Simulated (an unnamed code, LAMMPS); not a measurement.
# Amorphous Al2O3 (175 atoms): from LDA to hybrid functionals, part 3 of 3

Wanted: a ladder of functionals for amorphous Al2O3 (175 atoms) at one geometry.

unnamed code; Kohn-Sham DFT, PBE, PAW (set soft_2), plane waves.

The cell: 70 Al and 105 O. The quench rate of 50 K/ps is many orders above laboratory rates. The network of bonds at the start is that of the classical potential that made the cell. Sampling is at Γ alone, for a cell whose shortest periodic width is 12 Å.

So far. Step 6 (Functional LDA): Forces differ from the reference by 107 meV/Å r.m.s., 10 % of their size; the pressure by -9.9 GPa and the gap by -0.12 eV. Step 7 (Functional PBEsol): Forces differ from the reference by 31 meV/Å r.m.s., 2.9 % of their size; the pressure by -4.2 GPa and the gap by -0.11 eV.

## Step 9: The reference in detail

With the settings judged, the reference run is read for its physics.

Neighbours are counted within 2.23 Å (O-Al).

Length of the force by element and coordination:

| element | coordination | atoms | mean length of the force (eV/Å) | spread | least | most |
| --- | --- | --- | --- | --- | --- | --- |
| Al | all | 70 | 1.83 | 0.763 | 0.442 | 4.02 |
| Al | 4 | 51 | 1.88 | 0.787 | 0.764 | 4.02 |
| Al | 5 | 17 | 1.77 | 0.652 | 0.442 | 3.11 |
| Al | 6 | 2 | 0.942 | 0.238 | 0.704 | 1.18 |
| O | all | 105 | 1.53 | 0.828 | 0.309 | 5.43 |
| O | 2 | 16 | 1.25 | 0.502 | 0.379 | 2.03 |
| O | 3 | 87 | 1.60 | 0.868 | 0.309 | 5.43 |
| O | 4 | 2 | 1.01 | 0.274 | 0.739 | 1.29 |

Löwdin charges by element and coordination (they lack the spilled electrons, 0.041 e an atom on average):

| element | coordination | atoms | mean charge (e) | spread | least | most |
| --- | --- | --- | --- | --- | --- | --- |
| Al | all | 70 | 1.37 | 0.0328 | 1.3 | 1.44 |
| Al | 4 | 51 | 1.38 | 0.0263 | 1.31 | 1.44 |
| Al | 5 | 17 | 1.34 | 0.0188 | 1.31 | 1.37 |
| Al | 6 | 2 | 1.30 | 4.0e-4 | 1.3 | 1.30 |
| O | all | 105 | -0.845 | 0.0171 | -0.890 | -0.800 |
| O | 2 | 16 | -0.865 | 0.0167 | -0.890 | -0.831 |
| O | 3 | 87 | -0.842 | 0.014 | -0.871 | -0.814 |
| O | 4 | 2 | -0.815 | 0.0152 | -0.830 | -0.800 |

Density of states as counts of states in windows of 1 eV (from the Fermi level), total and the larger projections:

| from (eV) | to (eV) | total | O p | Al p |
| --- | --- | --- | --- | --- |
| -14 | -8 | 0.0 | 0.0 | 0.0 |
| -8 | -7 | 26.8 | 20.4 | 2.0 |
| -7 | -6 | 56.6 | 43.3 | 5.3 |
| -6 | -5 | 79.7 | 62.9 | 9.6 |
| -5 | -4 | 92.4 | 76.9 | 10.4 |
| -4 | -3 | 106.7 | 93.8 | 8.7 |
| -3 | -2 | 107.0 | 98.4 | 5.3 |
| -2 | -1 | 94.8 | 89.4 | 3.0 |
| -1 | 0 | 62.3 | 59.5 | 1.5 |
| 0 | 1 | 3.6 | 3.4 | 0.1 |
| 1 | 3 | 0.0 | 0.0 | 0.0 |
| 3 | 4 | 2.0 | 0.0 | 0.1 |
| 4 | 5 | 0.2 | 0.0 | 0.1 |

The curve was stored every 0.100 eV, coarse against its broadening of 0.08 eV, so these counts are rough.

With fixed occupations the program's Fermi level is the highest filled level; weight inside the gap is the broadening of levels at its edges.

Between -21 and -14 eV lie 210 more states.

The levels nearest the highest filled one (over half full), pooled over k-points and spins:

| level less the highest filled one (eV) | occupation |
| --- | --- |
| -0.235 | 2 |
| -0.168 | 2 |
| -0.096 | 2 |
| -0.0631 | 2 |
| -0.0431 | 2 |
| 0 | 2 |
| 3.68 | 0 |
| 5.04 | 0 |
| 5.17 | 0 |
| 5.20 | 0 |
| 5.39 | 0 |
| 5.65 | 0 |

Valence density in the bc plane at fractional x = 0.241, with atoms of Al and O within 0.2 Å of it. It is the smooth field of the valence electrons, not physical close to the nuclei.

Ten steps, logarithmic in the rise over the least value, from '0' (0.0 e/Å³) to '9' (6.7 e/Å³), each cell a mean:
```
9974224677532357753211110000001247
7652125899642233321111100000011235
3321124788533343210000000000011122
1221113444335776410000000001122211
2332111222236998520000111112455532
2332222332235887521001122224799742
2222234664223454321111222124799742
1111246886322211234543221123455421
2110135665322222358985323444222222
5310012332346543368986324676422356
8631000112589863246764234776423589
8631000012589963112322223454213589
5422211001356642111112444322111356
2124543210122223332125787531011232
1135665311111235665336899631123443
3234665322211247997435777421146775
3222343212221236876422343211247886
2223332112221123443222321000135654
2467753223322111112245532000012332
3589964345553211011346642100012211
2467753357865321111245532000123211
2334432346664334432223321000123222
5532211233332368864211211000011234
8864222333222479985211211000001247
```
Columns run along b (12.2 Å), rows up along c (12.2 Å). Atoms in or near the plane, at fractional coordinates: Al at (0.22, 0.27), Al at (0.02, 0.41), Al at (0.60, 0.04), Al at (0.97, 0.14), O at (0.02, 0.98), O at (0.87, 0.74), O at (0.57, 0.61), O at (0.25, 0.92), O at (0.37, 0.53), O at (0.69, 0.39), O at (0.47, 0.02), O at (0.41, 0.80), O at (0.98, 0.54).

Electrostatic potential energy in the bc plane at fractional x = 0.241, with atoms of Al and O within 0.2 Å of it. With pseudopotentials it is smooth inside the atoms' cores, unlike the true potential.

Ten even steps from '0' (-32 eV) to '9' (12 eV), each cell a mean:
```
0049988534776564478766789999999983
4589997100565557999999999999999876
5689998413776678999999999999998655
6589988778998437999999999999997557
5689987778996001899999998889977655
8899988889998314899999976567400477
9999987668998755689999855655400599
9999986227997556568899855656877899
9999988668997555562027876668999999
8999999999987777871017998547999986
1799999999830169997568888536999720
1799999999820069999987788889999820
5678999999986689999988888999999975
6656889999998778999998423899999875
6656558999998887669997100699999875
5567767777899994005776435999996336
8889875555799997336555579999994117
9999865775799999997555579999998779
8874465556899999998766789999999877
5620058887788888999886799999998655
6553489984257778998877899999997577
5788877887577788887555689999998655
7898765689998862255576579999999877
1168866789988840026565579999999995
```
Columns run along b (12.2 Å; values clipped at the 3rd and 97th percentile), rows up along c (12.2 Å). Atoms in or near the plane, at fractional coordinates: Al at (0.22, 0.27), Al at (0.02, 0.41), Al at (0.60, 0.04), Al at (0.97, 0.14), O at (0.02, 0.98), O at (0.87, 0.74), O at (0.57, 0.61), O at (0.25, 0.92), O at (0.37, 0.53), O at (0.69, 0.39), O at (0.47, 0.02), O at (0.41, 0.80), O at (0.98, 0.54).

Mean Löwdin charges: Al +1.37, O -0.85 e (they miss 0.85 % of the electrons, so they add up to more than the cell's charge).

## Step 10: Local order

Bonds and neighbours are counted at the geometry of the runs.

Density 3.28 g/cm³, 10.32 Å³ an atom.

g(r), total and by pair (bins of 0.1 Å):

| r (Å) | total | O-O | O-Al | Al-Al |
| --- | --- | --- | --- | --- |
| 1.55 | 0.00 | 0.00 | 0.00 | 0.00 |
| 1.65 | 1.82 | 0.00 | 3.79 | 0.00 |
| 1.75 | 3.98 | 0.00 | 8.29 | 0.00 |
| 1.85 | 2.00 | 0.00 | 4.16 | 0.00 |
| 1.95 | 0.72 | 0.00 | 1.50 | 0.00 |
| 2.05 | 0.25 | 0.00 | 0.52 | 0.00 |
| 2.15 | 0.10 | 0.00 | 0.21 | 0.00 |
| 2.25 | 0.16 | 0.00 | 0.34 | 0.00 |
| 2.35 | 0.07 | 0.00 | 0.14 | 0.00 |
| 2.45 | 0.34 | 0.69 | 0.20 | 0.00 |
| 2.55 | 0.91 | 2.17 | 0.12 | 0.45 |
| 2.65 | 1.25 | 2.82 | 0.30 | 0.58 |
| 2.75 | 1.53 | 3.42 | 0.21 | 1.24 |
| 2.85 | 1.56 | 2.70 | 0.29 | 2.81 |
| 2.95 | 1.70 | 3.05 | 0.54 | 2.16 |
| 3.05 | 1.33 | 1.40 | 0.57 | 3.47 |
| 3.15 | 1.09 | 1.14 | 0.61 | 2.44 |
| 3.25 | 1.03 | 0.92 | 0.91 | 1.63 |
| 3.35 | 0.95 | 0.44 | 1.13 | 1.52 |
| 3.45 | 0.79 | 0.42 | 1.05 | 0.83 |
| 3.55 | 0.90 | 0.56 | 1.22 | 0.70 |
| 3.65 | 0.89 | 0.33 | 1.44 | 0.48 |
| 3.75 | 0.87 | 0.52 | 1.21 | 0.62 |
| 3.85 | 0.75 | 0.39 | 1.14 | 0.43 |
| 3.95 | 0.81 | 0.37 | 1.23 | 0.53 |
| 4.05 | 1.02 | 0.65 | 1.46 | 0.50 |
| 4.15 | 1.08 | 0.59 | 1.58 | 0.68 |
| 4.25 | 1.28 | 0.78 | 1.68 | 1.20 |
| 4.35 | 1.15 | 0.62 | 1.63 | 0.87 |
| 4.45 | 1.05 | 0.95 | 1.27 | 0.65 |
| 4.55 | 0.99 | 1.04 | 1.01 | 0.82 |
| 4.65 | 1.02 | 1.20 | 0.88 | 1.06 |
| 4.75 | 0.97 | 1.32 | 0.73 | 0.94 |
| 4.85 | 0.91 | 1.32 | 0.62 | 0.85 |
| 4.95 | 0.99 | 1.43 | 0.57 | 1.27 |
| 5.05 | 0.85 | 1.10 | 0.47 | 1.43 |
| 5.15 | 1.08 | 1.68 | 0.66 | 0.99 |
| 5.25 | 1.02 | 1.44 | 0.68 | 1.07 |
| 5.35 | 1.01 | 1.36 | 0.76 | 1.01 |
| 5.45 | 1.04 | 1.25 | 0.85 | 1.15 |
| 5.55 | 1.02 | 1.04 | 0.88 | 1.41 |
| 5.65 | 1.01 | 1.17 | 0.85 | 1.14 |
| 5.75 | 1.04 | 1.01 | 1.02 | 1.15 |
| 5.85 | 0.99 | 0.72 | 1.14 | 1.17 |

Bonds by pair of elements; cutoffs follow the first minimum of g(r), held within bounds set by covalent radii, and pairs that aren't listed don't count as bonded:

| pair A-B | cutoff (Å) | bonds | mean length (Å) | spread (Å) | shortest (Å) | B about A | A about B |
| --- | --- | --- | --- | --- | --- | --- | --- |
| O-Al | 2.23 | 301 | 1.79 | 0.108 | 1.60 | 2.87 | 4.3 |

How many atoms have how many bonded neighbours:

| element | mean | 2 | 3 | 4 | 5 | 6 |
| --- | --- | --- | --- | --- | --- | --- |
| Al | 4.3 | 0 | 0 | 51 | 17 | 2 |
| O | 2.87 | 16 | 87 | 2 | 0 | 0 |

Oxygen atoms by the number of network formers (Si, P, Ge, B, Al, As, Ga) bound to them:

| network formers bound to O | O atoms | per cent |
| --- | --- | --- |
| 0 | 0 | 0 |
| 1 | 0 | 0 |
| 2 | 16 | 15.2 |
| 3 | 87 | 82.9 |
| 4 | 2 | 1.9 |

Network units: each former by its oxygen neighbours and how many of them bridge to another former:

| former | O neighbours | bridging O | atoms |
| --- | --- | --- | --- |
| Al | 4 | 4 | 51 |
| Al | 5 | 5 | 17 |
| Al | 6 | 6 | 2 |

Rings of the network by King's shortest-path rule, up to 12 atoms, one path for each pair of neighbours; H, halogens, alkali and alkaline-earth atoms are left out, and the last column divides by all other atoms, bonded or not:

| ring size (atoms) | rings | per network atom |
| --- | --- | --- |
| 4 | 26 | 0.149 |
| 6 | 61 | 0.349 |
| 8 | 144 | 0.823 |
| 10 | 44 | 0.251 |
| 12 | 7 | 0.04 |

For some of the pairs, g(r) has its first main peak near 2.8 Å (O-O) and 1.8 Å (O-Al). Counting bonds as in the table, 73 % of Al atoms have 4 and 83 % of O atoms have 3 bonded neighbours. 15 % of the oxygens bridge two formers (Al) and 0 % are non-bridging; 83 % join three; 2 % join four. The commonest Al unit has 4 oxygens, 4 of them shared with other formers (51 of 70 atoms). Rings of 8 atoms are the most common (51 % of those counted); sizes run from 4 to 12, where the search stops.

Local excerpt of 15 atoms (numbers count through the whole input) about O129, which has 2 bonded neighbours where the commonest count for O is 3; x, y, z are measured from there.

| atom | x | y | z | distance (Å) | bonds | Löwdin charge (e) | Fx | Fy | Fz (eV/Å) |
| --- | --- | --- | --- | --- | --- | --- | --- | --- | --- |
| O129 | 0.00 | 0.00 | 0.00 | 0.00 | 2 | -0.83 | -0.03 | -1.61 | -0.45 |
| Al35 | -0.08 | 1.08 | 1.35 | 1.73 | 5 | 1.34 | -1.45 | 1.63 | 0.05 |
| Al59 | -0.09 | 0.18 | -1.77 | 1.78 | 4 | 1.31 | -0.73 | 0.15 | 0.17 |
| Al20 | -0.87 | -2.10 | 0.00 | 2.27 | 4 | 1.36 | -0.59 | 2.38 | -1.36 |
| O164 | 2.14 | 0.06 | -1.34 | 2.53 | 2 | -0.84 | -0.65 | -0.42 | -1.87 |
| O94 | 0.36 | -2.20 | -1.34 | 2.60 | 3 | -0.83 | -1.37 | -0.33 | 0.73 |
| Al44 | 2.30 | 1.21 | -0.13 | 2.60 | 4 | 1.34 | 0.89 | 0.56 | 1.17 |
| O160 | -1.86 | 0.50 | 1.81 | 2.64 | 3 | -0.85 | 0.80 | 0.32 | -0.49 |
| O165 | -1.98 | 0.45 | -1.77 | 2.69 | 3 | -0.81 | 0.61 | 2.43 | -0.78 |
| O128 | 1.28 | 2.32 | 0.61 | 2.72 | 3 | -0.85 | -1.14 | 1.01 | 0.44 |
| O103 | -2.48 | -1.39 | 0.15 | 2.85 | 3 | -0.84 | 0.41 | -0.54 | -0.08 |
| Al14 | 1.99 | -1.65 | -1.20 | 2.85 | 4 | 1.41 | 0.59 | 1.01 | -0.96 |
| O137 | -0.08 | -2.55 | 1.43 | 2.92 | 3 | -0.85 | -0.04 | -0.16 | 1.57 |
| O120 | 0.00 | 1.87 | -2.27 | 2.94 | 3 | -0.83 | -0.67 | 0.29 | 0.30 |
| O83 | 0.71 | 0.64 | 2.82 | 2.98 | 3 | -0.85 | 0.85 | -0.73 | 1.39 |

The column of bonds counts only the pairs O-Al within 2.23 Å; other neighbours, such as metal atoms beside each other in a compound, aren't counted, and periodic images can show an atom twice.

## Step 11: Summary of results

```yaml
free_energy_per_atom: -556.7279 eV/atom
pressure: 15.14 GPa
r_m_s_force_component: 1.063 eV/Å
spacing_of_highest_filled_and_lowest_empty_level: 3.676 eV
wall_time_of_the_5_dft_runs: 18 min
```

What this shows: In order of size, the gap is 3.56 eV (LDA), 3.56 eV (PBEsol), 3.68 eV (PBE), 4.34 eV (r2SCAN) and 5.39 eV (HSE06). Among the changes of functional, dispersion, potentials or spin set against this reference, functional LDA moves the forces most, by 107 meV/Å r.m.s. (10 %). The gap changes by +1.72 eV with HSE06.

Between filled and empty levels lie 3.68 eV (at Γ alone); a semilocal functional tends to put such gaps too low. In a disordered cell it changes from sample to sample, and tail or defect levels can set it. Counting bonds as in the table, 73 % of Al atoms have 4 and 83 % of O atoms have 3 bonded neighbours. 15 % of the oxygens bridge two formers (Al) and 0 % are non-bridging; 83 % join three; 2 % join four.

What to keep in mind: The force components of 1.1 eV/Å r.m.s. come partly from thermal motion and partly from the difference between the classical potential and DFT. The classical run held zero pressure, yet DFT finds 15 GPa in this frame, which points to a density or bond lengths far off those of this functional.

Against the measurements quoted at the start:

| quantity | measured | this cell | difference | method of the measurement |
| --- | --- | --- | --- | --- |
| density | 3.05 g/cm³ | 3.28 g/cm³ | +7.6 % | mass density measurement |
| number of O about Al | 4.73 | 4.3 | -9.1 % | 27Al MAS NMR |

The cell differs from the measured neighbour counts by up to 9.1 % and density by up to 7.6 %. The density was fixed when the cell was made, not found by DFT. The network comes from the model that made the cell; DFT did not move the atoms, so distances and counts test that model. Our coordination numbers hang on a cutoff, and experiments count neighbours in their own ways.

Measured cost of this study's runs, whether or not they are used above (Al2O3, 175 atoms), on shared hosts:

| program | run | level | k-mesh | cutoff | hardware | wall time |
| --- | --- | --- | --- | --- | --- | --- |
| unnamed code | SCF and DOS | PBE | 1×1×1 | 420 eV | 4 threads of Arm Neoverse V2 | 49 s |
| unnamed code | SCF and DOS | HSE06 | 1×1×1 | 420 eV | 4 threads of Arm Neoverse V2 | 14 min |
| unnamed code | SCF and DOS | r2SCAN | 1×1×1 | 500 eV | 4 threads of Arm Neoverse V2 | 85 s |
| unnamed code | SCF and DOS | LDA | 1×1×1 | 420 eV | 4 threads of Arm Neoverse V2 | 46 s |
| unnamed code | SCF and DOS | PBEsol | 1×1×1 | 420 eV | 4 threads of Arm Neoverse V2 | 48 s |

[Logs are printed without paths, hosts, clocks, repeated set-up lines and the standing remarks that a program may print on its own settings, such as how far it seeks lower states.]

[Hosts, paths, dates, database ids (printed as entryN), source tags and the programs' standing remarks are cut or masked in the printed files.]
